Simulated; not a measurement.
# The perfect Ta wire along [111], 4 atoms a period, part 2 of 2

Wanted: the relaxed geometry and the bands of the Ta wire along [111], 4 atoms a period.

DFT PBE, plane waves, PAW; relaxation of a wire's period; PAW set soft_1 (the session's first sound run).

So far: The starting structure; Relaxing the period.

## Step 2: Relaxing the period (continued)

Relaxation path (22 of 24):

| step | energy less that of the first step (eV) | largest force component (eV/Å) | pressure (GPa) | volume (Å³) |
| --- | --- | --- | --- | --- |
| 1 | 0.0000 | 2.1356 | -6.06 | 285.80 |
| 2 | -1.0689 | 1.1033 | 0.21 | 277.54 |
| 3 | -1.2192 | 0.3451 | -0.26 | 274.04 |
| 4 | -1.2689 | 0.1523 | -0.51 | 271.05 |
| 5 | -1.3068 | 0.1266 | -0.18 | 267.75 |
| 6 | -1.3299 | 0.1239 | -0.26 | 266.82 |
| 8 | -1.3895 | 0.3105 | -0.57 | 264.68 |
| 9 | -1.4965 | 0.5435 | -0.69 | 263.48 |
| 10 | -1.7334 | 0.3808 | 0.93 | 263.83 |
| 11 | -1.8606 | 0.5422 | -0.30 | 270.72 |
| 12 | -1.8042 | 1.8133 | 1.50 | 278.84 |
| 13 | -2.0375 | 0.1528 | 0.39 | 276.45 |
| 14 | -2.1292 | 0.2058 | 0.10 | 283.60 |
| 15 | -2.1960 | 0.1438 | -0.07 | 294.31 |
| 16 | -2.2271 | 0.0293 | 0.04 | 302.20 |
| 17 | -2.2369 | 0.0562 | 0.03 | 307.45 |
| 19 | -2.2502 | 0.3030 | -0.21 | 311.53 |
| 20 | -2.2436 | 0.4200 | -0.12 | 313.23 |
| 21 | -2.2567 | 0.1877 | -0.16 | 312.86 |
| 22 | -2.2593 | 0.0476 | -0.05 | 314.89 |
| 23 | -2.2597 | 0.0074 | -0.09 | 314.29 |
| 24* | -2.2620 | 0.0078 | -0.08 | 314.29 |

Relaxation steps marked * repeat the geometry before them on a plane-wave basis chosen anew for their cell, so energy and pressure can jump there. Other such steps can lie between the rows shown. Relaxation steps 12, 20 were tried and not accepted.

The run keeps the 2 symmetry operations that it works with, so distortions that break them were not tested.

| cell as run | before | after | change |
| --- | --- | --- | --- |
| c (Å) | 2.875 | 3.162 | +10.0 % |

The atoms that moved most (Å, along periodic axes as changes of fractional coordinates times the final cell, across vacuum about the mean position):

| atom | dx | dy | dz | length |
| --- | --- | --- | --- | --- |
| Ta3 | -1.167 | 0.533 | 0.000 | 1.283 |
| Ta2 | 1.167 | -0.533 | 0.000 | 1.283 |
| Ta1 | -0.329 | 0.671 | -0.527 | 0.914 |
| Ta4 | 0.329 | -0.671 | 0.527 | 0.914 |

Final coordinates:

```xyz
4
Lattice="9.1480 0.0000 0.0000 0.0000 10.8660 0.0000 0.0000 0.0000 3.1618" Properties=species:S:1:pos:R:3
Ta    3.0713    5.4262   -0.5269
Ta    4.5670    6.9329    1.0539
Ta    4.5806    3.9331    1.0540
Ta    6.0763    5.4398    2.6348
```

Numbers from this step:

| Item | Value |
| --- | --- |
| energy at zero smearing | -39725.1368 eV |
| cell length along the wire | 3.162 Å |

The cell's length comes to 3.162 Å with spin left out. 2 contacts a cell pass between under 1.1 and over 1.27 times the sum of covalent radii, so the wire has rearranged from the shape that names it.

## Step 3: The perfect wire

This step: DFT PBE, plane waves, PAW; bands of a perfect wire; PAW set soft_1.

At the relaxed period the bands are computed along the axis; those that cross an energy going forward count the channels that a perfect wire would open there.

The input, input.yaml:

```yaml
crystal:
  lattice:
    - [9.148, 0.0, 0.0]
    - [0.0, 10.866, 0.0]
    - [0.0, 0.0, 3.1618362672]
  atoms:
    - { symbol: Ta, position: [0.33573846, 0.499378796, 0.83334806] }
    - { symbol: Ta, position: [0.499233961, 0.638035269, 0.33332767] }
    - { symbol: Ta, position: [0.500721714, 0.361964731, 0.333338997] }
    - { symbol: Ta, position: [0.664217215, 0.500621204, 0.833318607] }
kpoints:
  mp_grid: { grid: [1, 1, 26] }
  band_path: { path: ["Γ", Z], npoints: 90 }
scf:
  occupations: { method: fermi_dirac, width: 0.05 }
hamiltonian:
  xc: pbe
  pseudopotentials: { kind: paw, paw: { folder: soft_1 } }
output:
  dos: { e_range: [-5, 4] }
  write_potential: true
  write_density: true
  volumetric_format: npy
```

Command:

```console
dft run input.yaml --threads 4 --pin off --max-ram 16384MiB --backend cpu --events-out ev --progress --plain --runs-dir out
```

Numbers of over 12 decimals in the logs are rounded to 6 here.

The program printed:

```text
[...]
Crystal: 4 atoms, lattice volume = 314.293 Å³
Basis set: ecut = 420 eV, 6133 PW (Γ)
Bands: 32, of which v1, the nominal top of the filled ones, is band 26 counted from 1 (25 counted from 0)
Symmetry: 2 space group operations
[...]
k-points: 14 of 26
[...]
SCF iter   1: F=—  HF=-39732.195093 eV  |F-HF|=—  |Δ(HF+E_count)|=         —  Δρ=4.42e-2  dr2=2.88e1  ethr=3.10e-3  ⟨swp⟩=8.9  Hψ=2128  notcnv=0
[...]
SCF iter  12: F=-39725.155589 eV  HF=-39725.155589 eV  |F-HF|=2.22e-9  |Δ(HF+E_count)|=   1.61e-8  Δρ=1.31e-6  dr2=1.59e-8  ethr=1.92e-10  ⟨swp⟩=2.3  Hψ=825  notcnv=0
SCF 1 converged in 12 iterations: F = -39725.155589 eV  dr2 = 1.59e-8
[...]
NSCF: frozen V_eff on 91 k-points
WARN: The output density's exchange-correlation potential varies sharply where the density is thin. Do not read a vacuum level from v_tot or v_xc, or from such a field of the output density. On a cell that repeats whose density bears no net charge and no dipole along the vacuum's axis use v_es (v_loc + v_h of the components); under efield.dipole_correction with no amplitude use v_es + v_field, which holds any externa [...]
SCF converged after 12 iterations
Free energy (F): -39725.155589 eV
[...]
Internal energy: -39725.116479 eV  (E = F + TS)
E sigma→0 (E₀):  -39725.136034 eV
Entropy (-TS):   -0.039110 eV (-9.777 meV/atom)
Fermi energy:    1.845210 eV
[...]
--- Band table (eV; the first three rows and the last of 14) ---
  k-point 0: bands = [... 22 lower, 0.7781, 0.8532, 1.4018, 1.5734, 1.6483, 2.4634, 2.6817, 2.6905, ... 2 higher]
  k-point 1: bands = [... 22 lower, 0.7418, 0.8115, 1.5278, 1.5330, 1.6633, 2.4842, 2.6635, 2.7299, ... 2 higher]
  k-point 2: bands = [... 22 lower, 0.6431, 0.6999, 1.4046, 1.7071, 1.8001, 2.5452, 2.6554, 2.8611, ... 2 higher]
  k-point 13: bands = [... 22 lower, 0.4659, 0.4672, 1.2531, 1.2664, 2.5736, 2.6345, 3.4901, 3.5006, ... 2 higher]
```

Run time: 9.2 s. Hardware: 4 threads of Arm Neoverse V1, shared host; peak memory 0.76 GiB.

The column dr2 measures how far the density is from self-consistency, as an energy; F and HF (Harris–Foulkes) agree once it is small.

This step gave:

```yaml
energy_at_zero_smearing: -39725.1360 eV
band_gap: 0 eV
```

Electronic bands along the path, in eV, zero at the Fermi level:

| point | band 23 | band 24 | band 25 | band 26 | band 27 | band 28 | band 29 | band 30 |
| --- | --- | --- | --- | --- | --- | --- | --- | --- |
| Γ | -1.07 | -0.99 | -0.44 | -0.27 | -0.20 | 0.62 | 0.84 | 0.85 |
| halfway | -1.82 | -1.82 | -1.24 | 0.01 | 0.29 | 0.39 | 0.87 | 1.02 |
| Z | -1.38 | -1.38 | -0.59 | -0.58 | 0.73 | 0.79 | 1.64 | 1.66 |

Between Γ and Z the bands cross the Fermi level 3 times, so a perfect wire would conduct at least 3 G₀, with spin left out.

## Step 4: Outcome

```yaml
cell_length_pbe: 3.162 Å
ballistic_conductance_by_band_crossings_a_lower_bound_pbe: 3 G₀
```

Under PBE the cell's length is 3.16 Å, and the bands cross the Fermi level 3 times between Γ and Z, which gives a perfect wire at least 3 G₀ (opposite crossings within one step of the path cancel in such a count). No spin was allowed, though thin wires with open d shells can turn magnetic. Spin-orbit coupling is left out, which matters for the bands of heavy atoms.

[Logs are printed without paths, hosts, clocks, repeated set-up lines and the standing remarks that a program may print on its own settings, such as how far it seeks lower states.]

[Hosts, paths, dates, database ids (printed as entryN), source tags and the programs' standing remarks are cut or masked in the printed files.]
